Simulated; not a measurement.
```json
{"subject": "Gap series from Au(110) / 4.75 Å vacuum / Au(110)", "lattice_ang": [[2.8838, 0.0, 0.0], [0.0, 4.0782, 0.0], [0.0, 0.0, 64.8901]], "atoms": [["Au", 0.0, 0.0, 0.1079], ["Au", 0.5, 0.5, 0.1301], ["Au", 0.0, 0.0, 0.1523], ["Au", 0.5, 0.5, 0.1745], ["Au", 0.0, 0.0, 0.1968], ["Au", 0.5, 0.5, 0.219], ["Au", 0.0, 0.0, 0.2412], ["Au", 0.5, 0.5, 0.2634], ["Au", 0.0, 0.0, 0.2856], ["Au", 0.5, 0.5, 0.3079], ["Au", 0.0, 0.0, 0.3301], ["Au", 0.5, 0.5, 0.3523], ["Au", 0.0, 0.0, 0.3745], ["Au", 0.5, 0.5, 0.3967], ["Au", 0.0, 0.0, 0.419], ["Au", 0.5, 0.5, 0.4412], ["Au", 0.0, 0.0, 0.4634], ["Au", 0.0, 0.0, 0.5366], ["Au", 0.5, 0.5, 0.5588], ["Au", 0.0, 0.0, 0.581], ["Au", 0.5, 0.5, 0.6033], ["Au", 0.0, 0.0, 0.6255], ["Au", 0.5, 0.5, 0.6477], ["Au", 0.0, 0.0, 0.6699], ["Au", 0.5, 0.5, 0.6921], ["Au", 0.0, 0.0, 0.7144], ["Au", 0.5, 0.5, 0.7366], ["Au", 0.0, 0.0, 0.7588], ["Au", 0.5, 0.5, 0.781], ["Au", 0.0, 0.0, 0.8032], ["Au", 0.5, 0.5, 0.8255], ["Au", 0.0, 0.0, 0.8477], ["Au", 0.5, 0.5, 0.8699], ["Au", 0.0, 0.0, 0.8921]], "method": "plane-wave DFT, PBE, PAW files; density and current solved under bias between two reservoirs (Landauer), atoms on ideal sites", "program": "unnamed code", "settings_of_one_run": "cutoff 420 eV, 7×5×1 k-mesh, Fermi-Dirac occupations, smearing width 0.1 eV, left face Au(110), right face Au(110), gap 4.75 A, plane to plane", "cost": "3 runs, 51 min in all on 4 threads of Arm Neoverse V1, shared host (the runs of this entry)", "notes": "The program’s warnings: xc potential rough in thin density. On every other k-point the current at 4.75 Å differs by up to 1.6 % (at 0.6 V), a sign, though no proof, that the mesh serves. Spin-orbit coupling is left out, which matters for Au.", "results": {"i_v_at_0p6_v_gap_3p25_a": "0.6202 G0 per cell", "i_v_at_0p6_v_gap_4p75_a": "0.07274 G0 per cell", "i_v_at_0p6_v_gap_6p5_a": "0.002077 G0 per cell", "decay_constant_beta_over_all_gaps": "1.76 Å⁻¹", "decay_constant_beta_between_the_two_widest_gaps": "2.03 Å⁻¹", "apparent_barrier_2beta_2_8m_from_the_widest_gaps": "3.93 eV"}}
```

[Logs are printed without paths, hosts, clocks, repeated set-up lines and the standing remarks that a program may print on its own settings, such as how far it seeks lower states.]

[Hosts, paths, dates, database ids (printed as entryN), source tags and the programs' standing remarks are cut or masked in the printed files.]
